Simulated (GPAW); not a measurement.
**Mg K ELNES/XANES of KMgF3 (Pm-3m) from DFT**

Aim: the near-edge shape at the Mg K edge of KMgF3 (Pm-3m), and what the core hole does to it.

Calculated with GPAW 26.7.0; X-ray absorption from dipole matrix elements to empty bands, plane-wave PAW PBE.

## (1) The structure

The structure is cubic, space group Pm-3m (No. 221). Conventional cell: a = 3.986 Å, b = 3.986 Å, c = 3.986 Å, α = 90.00°, β = 90.00°, γ = 90.00°. Nearest to K lie 12 F at 2.82 Å. Nearest to Mg lie 6 F at 1.99 Å. Nearest to F lie 2 Mg at 1.99 Å and 4 K at 2.82 Å. Farther neighbours and most contacts between anions are not listed.

Structure file:

```
K Mg F
1.0
     3.98590    0.00000    0.00000
     0.00000    3.98590    0.00000
     0.00000    0.00000    3.98590
K Mg F
1 1 3
Direct
  0.50000 0.50000 0.50000
  0.00000 0.00000 0.00000
  0.00000 0.00000 0.50000
  0.00000 0.50000 0.00000
  0.50000 0.00000 0.00000
```

## (2) Ground state of the crystal

The ground state comes first: it tells whether the system has a gap, which decides how the excited electron is treated.

scf.py reads:

```python
import numpy as np
from ase import Atoms
from ase.parallel import parprint, paropen
from gpaw import GPAW, PW, FermiDirac, Mixer, MixerDif, setup_paths
from gpaw.test import gen
setup_paths.insert(0, '.')
gen('Mg', name='nch1s', xcname='PBE', corehole=(1, 0, 0), write_xml=True)
from gpaw.mpi import world
world.barrier()

atoms = Atoms('KMgF3',
    cell=[[3.9859, 0, 0],
     [0, 3.9859, 0],
     [0, 0, 3.9859]],
    scaled_positions=[[0.5, 0.5, 0.5],
     [0, 0, 0],
     [0, 0, 0.5],
     [0, 0.5, 0],
     [0.5, 0, 0]],
    pbc=True)
atoms.calc = calc = GPAW(legacy_gpaw=True, mode=PW(500), xc='PBE', setups={1: 'nch1s'},
    kpts={'size': (6, 6, 6), 'gamma': True}, occupations=FermiDirac(0.05),
    charge=0, mixer=Mixer(0.1, 5, 50), maxiter=150,
    convergence={'density': 0.0001}, txt='scf.txt')
energy = atoms.get_potential_energy() + calc.get_reference_energy()
ef = calc.get_fermi_level()
out = dict(energy=energy, fermi=ef, forces=atoms.get_forces().tolist())
parprint(f'all-electron energy {energy:.4f} eV, Fermi level {ef:.4f} eV')
ev = np.array([[calc.get_eigenvalues(k, s) for k in range(len(calc.get_ibz_k_points()))] for s in range(calc.get_number_of_spins())])
out['homo'], out['lumo'], out['counts'] = ev[ev < ef].max(), ev[ev > ef].min(), sorted(set((ev < ef).sum((0, 2)).tolist()))
out['filled'] = (ev[:, 0] < ef).sum(1).tolist()
import json
with paropen('out.json', 'w') as f:
    json.dump(out, f)
```

Run with:

```console
> OMP_NUM_THREADS=1 mpirun -n 4 gpaw python scf.py
```

Numbers of over 12 decimals in the logs are rounded to 6 here.

Output:

```text
Input parameters:
  convergence: {density: 0.0001}
  kpts: {gamma: True,
         size: (6, 6, 6)}
  maxiter: 150
  mixer: {backend: pulay,
          beta: 0.1,
          method: separate,
          nmaxold: 5,
          weight: 50}
  mode: {ecut: 500.0,
         name: pw}
  occupations: {fixmagmom: False,
                name: fermi-dirac,
                width: 0.05}
  setups: {1: nch1s}
  xc: PBE

Initialize ...

[... PAW data sets ...]

Reference energy: -29974.140668  # eV

Spin-paired calculation

[... convergence settings ...]
Symmetries present (total): 48
  [... symmetry matrices ...]

216 k-points: 6 x 6 x 6 Monkhorst-Pack grid + [1/12,1/12,1/12]
20 k-points in the irreducible part of the Brillouin zone
       k-points in crystal coordinates                weights
   0:     0.00000000    0.00000000    0.00000000          1/216
   1:     0.16666667    0.00000000    0.00000000          6/216
   2:     0.16666667    0.16666667    0.00000000         12/216
   3:     0.16666667    0.16666667    0.16666667          8/216
   4:     0.33333333    0.00000000    0.00000000          6/216
   5:     0.33333333    0.16666667    0.00000000         24/216
   6:     0.33333333    0.16666667    0.16666667         24/216
   7:     0.33333333    0.33333333    0.00000000         12/216
   8:     0.33333333    0.33333333    0.16666667         24/216
   9:     0.33333333    0.33333333    0.33333333          8/216
          ...
  19:     0.50000000    0.50000000    0.50000000          1/216

Wave functions: Plane wave expansion
  Cutoff energy: 500.000 eV
  Number of coefficients (min, max): 1575, 1640
  Pulay-stress correction: 0.000000 eV/Ang^3 (de/decut=0.000000)
  Using FFTW library
  Wavefunction extrapolation:
    Improved wavefunction reuse through dual PAW basis

Occupation numbers: Fermi-Dirac:
  width: 0.0500  # eV

Eigensolver
   Davidson(niter=2)

Densities:
  Coarse grid: 21*21*21 grid
  Fine grid: 42*42*42 grid
  Total Charge: 0.000000

Density mixing:
  Method: separate
  Backend: pulay
  Linear mixing parameter: 0.1
  old densities: 5
  Width of damping distribution: 1.1
  Damping of long wavelength oscillations: 50

[... Hamiltonian set-up ...]
Number of atoms: 5
Number of atomic orbitals: 25
Number of bands in calculation: 25
Number of valence electrons: 40
Bands to converge: occupied

... initialized

Initializing position-dependent things.

Density initialized from atomic densities
Creating initial wave functions:
  25 bands from LCAO basis set

Positions:
   0 K      1.992950    1.992950    1.992950    ( 0.0000,  0.0000,  0.0000)
   1 Mg     0.000000    0.000000    0.000000    ( 0.0000,  0.0000,  0.0000)
   2 F      0.000000    0.000000    1.992950    ( 0.0000,  0.0000,  0.0000)
   3 F      0.000000    1.992950    0.000000    ( 0.0000,  0.0000,  0.0000)
   4 F      1.992950    0.000000    0.000000    ( 0.0000,  0.0000,  0.0000)

Unit cell:
           periodic     x           y           z      points  spacing
  1. axis:    yes    3.985900    0.000000    0.000000    21     0.1898
  2. axis:    yes    0.000000    3.985900    0.000000    21     0.1898
  3. axis:    yes    0.000000    0.000000    3.985900    21     0.1898

  Lengths:   3.985900   3.985900   3.985900
  Angles:   90.000000  90.000000  90.000000

Effective grid spacing dv^(1/3) = 0.1898

iter:   1   -25.408669
iter:   2   -24.793861   -0.72  -1.25
iter:   3   -24.129143   -0.48  -1.34
iter:   4   -24.244072   -0.98  -1.54
iter:   5   -24.199838   -1.62  -1.83
iter:   6   -24.199685   -2.41  -2.60
iter:   7   -24.197879c  -3.72  -2.73
iter:   8   -24.197039c  -3.59  -2.89
iter:   9   -24.197343c  -4.36  -3.33
iter:  10   -24.197066c  -4.33  -3.17
iter:  11   -24.197064c  -5.00  -3.97
iter:  12   -24.197064c  -6.56  -4.34c
iter:  13   -24.197065c  -6.74  -4.51c
iter:  14   -24.197064c  -6.20  -4.41c
iter:  15   -24.197064c  -7.68c -4.70c

Converged after 15 iterations.

Dipole moment: (-0.000000, -0.000000, -0.000000) |e|*Ang

Energy contributions relative to reference atoms: (reference = -29974.140668)

Kinetic:        +25.457164
Potential:      -22.471965
External:        +0.000000
XC:             -27.176321
Entropy (-ST):   -0.000000
Local:           -0.005941
SIC:             +0.000000
--------------------------
Free energy:    -24.197064
Extrapolated:   -24.197064

Showing only first 2 kpts
 Kpt  Band  Eigenvalues  Occupancy
  0    18      0.23969    2.00000
  0    19      0.23976    2.00000
  0    20      7.87525    0.00000
  0    21     10.61548    0.00000

  1    18      0.18706    2.00000
  1    19      0.18713    2.00000
  1    20      8.35760    0.00000
  1    21     10.87681    0.00000

Fermi level: 2.82265

Gap: 7.319 eV
Transition (v -> c):
  (s=0, k=19, n=19, [0.50, 0.50, 0.50]) -> (s=0, k=0, n=20, [0.00, 0.00, 0.00])
Direct/indirect transitions are different
Direct gap: 7.635 eV
Transition at: (s=0, k=0, n=19, [0.00, 0.00, 0.00])

Forces in eV/Ang:
  0 K     0.00000    0.00000    0.00000
  1 Mg   -0.00000   -0.00000   -0.00000
  2 F     0.00000    0.00000    0.00000
  3 F     0.00000    0.00000    0.00000
  4 F     0.00000    0.00000    0.00000
Scalar-relativistic atomic PBE calculation for Mg (Magnesium, Z=12)
Core hole in 1s state (1s occupation: 2.0)
450 radial gridpoints.
|------------------------------------------------|
|------------------------------------------------|
[... the atom generator's iteration count ...]

Energy contributions:
-------------------------
Kinetic:     +200.487942
XC:           -16.336817
Potential:   -384.421890
-------------------------
Total:       -200.270765

state      eigenvalue         ekin         rmax
-----------------------------------------------
1s^2.0 :   -46.286999    67.501710        0.085
2s^2.0 :    -2.934062     8.686765        0.547
2p^6.0 :    -1.712990     7.800233        0.479
3s^2.0 :    -0.172913     0.654798        2.555
3p^0.0 :    -0.048879     0.333529        3.474
-----------------------------------------------
(units: Bohr and Hartree)

Generating PAW setup
Kinetic energy of the core from tauc = 135.251255
Cutoffs:
rc(s)=2.060
rc(p)=2.050
rc(d)=1.960
rc(vbar)=2.000
rc(comp)=1.950
rc(nct)=2.060

Kinetic energy of the core states: 135.003419
Charge: 0.0
Core electrons: 2.0
Valence electrons: 10.0
Pseudo-core charge: 0.000000
Shape function alpha=2.630
Pseudo-electron charge 2.896597
state    eigenvalue         norm
--------------------------------
2s(2) :    -2.934062     0.142341
3s(2) :    -0.172913     1.007240
2p(6) :    -1.712990     0.099573
3p(0) :    -0.048879     0.994108
*d    :     0.000000
--------------------------------

Diagonalizing with gridspacing h=0.050

state   all-electron     PAW
-------------------------------
2s:      -2.934062    -2.934642
2p:      -1.712990    -1.713842
*d:                    0.031038
*f:                    0.066960
-------------------------------
all-electron energy -29998.3377 eV, Fermi level 2.8226 eV
```

It took 5.9 s on 4 MPI ranks of Arm Neoverse V2, shared host; peak memory 0.2 GiB.

The mesh shows a gap of 7.32 eV, so the hole is first treated in a charged cell, without the excited electron.

## (3) Spectrum without a core hole, Mg atom 2

Without a hole the spectrum is the empty density of states of the right symmetry on the absorber, weighted by matrix elements. It needs only the small cell and serves as the baseline. The data set with a hole of occupation 0 only carries the core orbital.

The absorber has 6 F at 1.99 Å (octahedral, site symmetry m-3m).

xas.py reads:

```python
import numpy as np
from ase import Atoms
from ase.parallel import parprint, paropen
from gpaw import GPAW, PW, FermiDirac, Mixer, MixerDif, setup_paths
from gpaw.test import gen
setup_paths.insert(0, '.')
gen('Mg', name='nch1s', xcname='PBE', corehole=(1, 0, 0), write_xml=True)
from gpaw.mpi import world
world.barrier()

atoms = Atoms('KMgF3',
    cell=[[3.9859, 0, 0],
     [0, 3.9859, 0],
     [0, 0, 3.9859]],
    scaled_positions=[[0.5, 0.5, 0.5],
     [0, 0, 0],
     [0, 0, 0.5],
     [0, 0.5, 0],
     [0.5, 0, 0]],
    pbc=True)
atoms.calc = calc = GPAW(legacy_gpaw=True, mode=PW(500), xc='PBE', setups={1: 'nch1s'},
    kpts={'size': (6, 6, 6), 'gamma': True}, occupations=FermiDirac(0.02),
    charge=0, mixer=Mixer(0.1, 5, 50), maxiter=150,
    convergence={'density': 0.0001}, txt='scf.txt')
energy = atoms.get_potential_energy() + calc.get_reference_energy()
ef = calc.get_fermi_level()
out = dict(energy=energy, fermi=ef, forces=atoms.get_forces().tolist())
parprint(f'all-electron energy {energy:.4f} eV, Fermi level {ef:.4f} eV')
ev = np.array([[calc.get_eigenvalues(k, s) for k in range(len(calc.get_ibz_k_points()))] for s in range(calc.get_number_of_spins())])
out['homo'], out['lumo'], out['counts'] = ev[ev < ef].max(), ev[ev > ef].min(), sorted(set((ev < ef).sum((0, 2)).tolist()))
out['filled'] = (ev[:, 0] < ef).sum(1).tolist()

from ase.units import Ha
from gpaw.xas import dipole_matrix_elements
nb = int(calc.get_number_of_electrons() / 2) + 41
top, nb = nb, nb + 8 + nb // 12
nscf = calc.fixed_density(kpts={'size': (6, 6, 6), 'gamma': True}, nbands=nb,
    convergence={'bands': top, 'eigenstates': 1e-5}, maxiter=60, txt='nscf.txt')
cell = atoms.cell.array
ops = [cell.T @ U.T @ np.linalg.inv(cell.T) for U in nscf.wfs.kd.symmetry.op_scc]
filled = [20]  # bands filled in the ground state, by spin
E = np.arange(-25, 34, 0.1)
fwhm = np.interp(E, [4, 25], [0.9, 3.5])
Y, X, zero, highest = 0, 0, 1e9, 1e9
for spin in range(nscf.get_number_of_spins()):
    wfs = nscf.wfs
    A = dipole_matrix_elements(wfs.setups[1])
    eps = np.zeros((wfs.kd.nibzkpts, nb))
    d = np.zeros((3, A.shape[1], wfs.kd.nibzkpts, nb), complex)
    for kpt in wfs.kpt_u:
        if kpt.s == spin and 1 in kpt.P_ani:
            eps[kpt.k] = kpt.eps_n * Ha
            d[:, :, kpt.k] = (kpt.weight * wfs.nspins / 2) ** 0.5 * np.inner(A, kpt.P_ani[1])
    world.sum(eps)
    world.sum(d)
    T = np.einsum('amkn,bmkn->abkn', d, d.conj()).real
    T = sum(np.einsum('ai,ijkn,bj->abkn', R, T, R) for R in ops) / len(ops)
    empty = np.ones_like(eps, bool) & (np.arange(nb) >= filled[spin])
    zero, highest = min(zero, eps[empty].min()), min(highest, eps[:, top - 1].min())
    lines = [(eps, T, empty)] if spin == 0 else lines + [(eps, T, empty)]
for eps, T, empty in lines:
    f = np.einsum('aakn->akn', T).reshape(3, -1)
    x = eps.ravel() - zero
    w = np.interp(x, E, fwhm) / 2.35482
    g = np.exp(-0.5 * ((E[:, None] - x) / w) ** 2) / (w * (2 * np.pi) ** 0.5)
    Y = Y + (f * empty.ravel()) @ g.T
    X = X + (f * ~empty.ravel()) @ g.T
out.update(E=E.round(2).tolist(), xas=Y.tolist(), xes=X.tolist(), zero=zero, valid=highest - zero, nk=len(eps), nb=nb)
for i in range(0, len(E), 10):
    parprint(f'{E[i]:7.2f}', *(f'{v:10.3e}' for v in Y[:, i]))
import json
with paropen('out.json', 'w') as f:
    json.dump(out, f)
```

Run with:

```console
> OMP_NUM_THREADS=1 mpirun -n 4 gpaw python xas.py
```

Output:

```text
Input parameters:
  convergence: {density: 0.0001}
  kpts: {gamma: True,
         size: (6, 6, 6)}
  maxiter: 150
  mixer: {backend: pulay,
          beta: 0.1,
          method: separate,
          nmaxold: 5,
          weight: 50}
  mode: {ecut: 500.0,
         name: pw}
  occupations: {fixmagmom: False,
                name: fermi-dirac,
                width: 0.02}
  setups: {1: nch1s}
  xc: PBE

Initialize ...

[...]
*d    :     0.000000
--------------------------------

Diagonalizing with gridspacing h=0.050

state   all-electron     PAW
-------------------------------
2s:      -2.934062    -2.934642
2p:      -1.712990    -1.713842
*d:                    0.031038
*f:                    0.066960
-------------------------------
all-electron energy -29998.3377 eV, Fermi level 2.8226 eV
[...]
32.00  7.086e-06  7.086e-06  7.086e-06
  33.00  6.599e-06  6.599e-06  6.599e-06
[key lines of the parts left out:]
Converged after 15 iterations.
Dipole moment: (-0.000000, -0.000000, -0.000000) |e|*Ang
Free energy:    -24.197064
Fermi level: 2.82265
```

Wall time 12 s (4 MPI ranks); peak memory 0.23 GiB.

The Mg K spectrum, Mg atom 2, no core hole (energy from the lowest empty level; intensity scaled to a mean of 1 over the first 20 eV):

```csv
E (eV),intensity
-2.0,0.00
-1.5,0.00
-1.0,0.00
-0.5,0.00
0.0,0.00
0.5,0.01
1.0,0.02
1.5,0.04
2.0,0.08
2.5,0.15
3.0,0.36
3.5,0.57
4.0,0.55
4.5,0.43
5.0,0.40
5.5,0.31
6.0,0.19
6.5,0.24
7.0,0.39
7.5,0.59
8.0,0.87
8.5,1.24
9.0,1.72
9.5,2.24
10.0,2.62
10.5,2.77
11.0,2.69
11.5,2.39
12.0,1.97
12.5,1.55
13.0,1.20
13.5,0.91
14.0,0.72
14.5,0.68
15.0,0.80
15.5,1.01
16.0,1.24
16.5,1.42
17.0,1.51
17.5,1.47
18.0,1.34
18.5,1.14
19.0,0.93
19.5,0.77
20.0,0.67
20.5,0.65
21.0,0.68
21.5,0.74
22.0,0.81
22.5,0.88
23.0,0.95
23.5,1.00
24.0,1.04
24.5,1.06
25.0,1.07
25.5,1.05
26.0,1.01
26.5,0.93
27.0,0.84
27.5,0.75
28.0,0.66
28.5,0.59
29.0,0.56
29.5,0.56
30.0,0.58
30.5,0.62
31.0,0.67
```

Main maxima below 24 eV (height): 3.7 eV (0.59), 10.6 eV (2.77) and 17.1 eV (1.51). A K edge sees empty p states on the absorber.

The same matrix elements for filled bands give the Mg K emission of Mg atom 2 (ground-state approximation; energy from the lowest empty level, largest value 1):

```csv
E (eV),emission
-24.00,0.00
-23.25,0.00
-22.50,0.00
-21.75,0.00
-21.00,0.00
-20.25,0.00
-19.50,0.00
-18.75,0.00
-18.00,0.00
-17.25,0.00
-16.50,0.00
-15.75,0.00
-15.00,0.00
-14.25,0.00
-13.50,0.00
-12.75,0.00
-12.00,0.00
-11.25,0.02
-10.50,0.25
-9.75,0.82
-9.00,0.77
-8.25,0.18
-7.50,0.06
-6.75,0.00
-6.00,0.00
-5.25,0.00
-4.50,0.00
-3.75,0.00
-3.00,0.00
-2.25,0.00
-1.50,0.00
-0.75,0.00
0.00,0.00
0.75,0.00
1.50,0.00
2.25,0.00
3.00,0.00
```

Emission maxima: -9.4 eV (1.00).

## (4) Supercell without a hole, the energy reference

The photon energy needs a difference of total energies, so the cell and mesh of the coming hole run are first run without a hole.

scf.py: that of step 2 with these lines changed.

```diff
@@ -10,14 +10,29 @@
 
-atoms = Atoms('KMgF3',
-    cell=[[3.9859, 0, 0],
-     [0, 3.9859, 0],
-     [0, 0, 3.9859]],
-    scaled_positions=[[0.5, 0.5, 0.5],
-     [0, 0, 0],
+atoms = Atoms('K4Mg4F12',
+    cell=[[3.9859, 3.9859, 3.9859],
+     [-3.9859, 3.9859, -3.9859],
+     [-3.9859, -3.9859, 3.9859]],
+    scaled_positions=[[0.5, 0, 0],
+     [0.5, 0.5, 0.5],
      [0, 0, 0.5],
      [0, 0.5, 0],
-     [0.5, 0, 0]],
+     [0, 0, 0],
+     [0, 0.5, 0.5],
+     [0.5, 0, 0.5],
+     [0.5, 0.5, 0],
+     [0.25, 0, 0.25],
+     [0.25, 0.5, 0.75],
+     [0.75, 0, 0.75],
+     [0.75, 0.5, 0.25],
+     [0.25, 0.25, 0],
+     [0.25, 0.75, 0.5],
+     [0.75, 0.25, 0.5],
+     [0.75, 0.75, 0],
+     [0, 0.75, 0.75],
+     [0, 0.25, 0.25],
+     [0.5, 0.75, 0.25],
+     [0.5, 0.25, 0.75]],
     pbc=True)
-atoms.calc = calc = GPAW(legacy_gpaw=True, mode=PW(500), xc='PBE', setups={1: 'nch1s'},
-    kpts={'size': (6, 6, 6), 'gamma': True}, occupations=FermiDirac(0.05),
+atoms.calc = calc = GPAW(legacy_gpaw=True, mode=PW(500), xc='PBE', setups={4: 'nch1s'},
+    kpts={'size': (3, 3, 3), 'gamma': True}, occupations=FermiDirac(0.02),
     charge=0, mixer=Mixer(0.1, 5, 50), maxiter=150,
```

Run with:

```console
> OMP_NUM_THREADS=1 mpirun -n 4 gpaw python scf.py
```

Output:

```text
Input parameters:
  convergence: {density: 0.0001}
  kpts: {gamma: True,
         size: (3, 3, 3)}
  maxiter: 150
  mixer: {backend: pulay,
          beta: 0.1,
          method: separate,
          nmaxold: 5,
          weight: 50}
  mode: {ecut: 500.0,
         name: pw}
  occupations: {fixmagmom: False,
                name: fermi-dirac,
                width: 0.02}
  setups: {4: nch1s}
  xc: PBE

Initialize ...

[...]
2s(2) :    -2.934062     0.142341
3s(2) :    -0.172913     1.007240
2p(6) :    -1.712990     0.099573
3p(0) :    -0.048879     0.994108
*d    :     0.000000
--------------------------------

Diagonalizing with gridspacing h=0.050

state   all-electron     PAW
-------------------------------
2s:      -2.934062    -2.934642
2p:      -1.712990    -1.713842
*d:                    0.031038
*f:                    0.066960
-------------------------------
all-electron energy -119993.3329 eV, Fermi level 2.8197 eV
[key lines of the parts left out:]
Converged after 15 iterations.
Dipole moment: (0.000000, 0.000000, 0.000000) |e|*Ang
Free energy:    -96.770797
Fermi level: 2.81972
```

Run time: 24 s. Hardware: 4 MPI ranks; peak memory 0.36 GiB.

Reference energy: -119993.333 eV with the cores included.

(Part 1 of 2 ends here.)

[Banner, clock and machine lines of the logs are left out without a mark of their own.]

[Logs are printed without paths, hosts, clocks, repeated set-up lines and the standing remarks that a program may print on its own settings, such as how far it seeks lower states.]

[Hosts, paths, dates, database ids (printed as entryN), source tags and the programs' standing remarks are cut or masked in the printed files.]

[Lists of maxima count a maximum above −3 eV only where it reaches 4 % of the highest in the window and stands out from its surroundings by 2 % of it (1.5 % where it reaches 55 %); shoulders and weaker maxima are passed over, and of the rest the first, up to two pre-edge ones and the few strongest are named.]
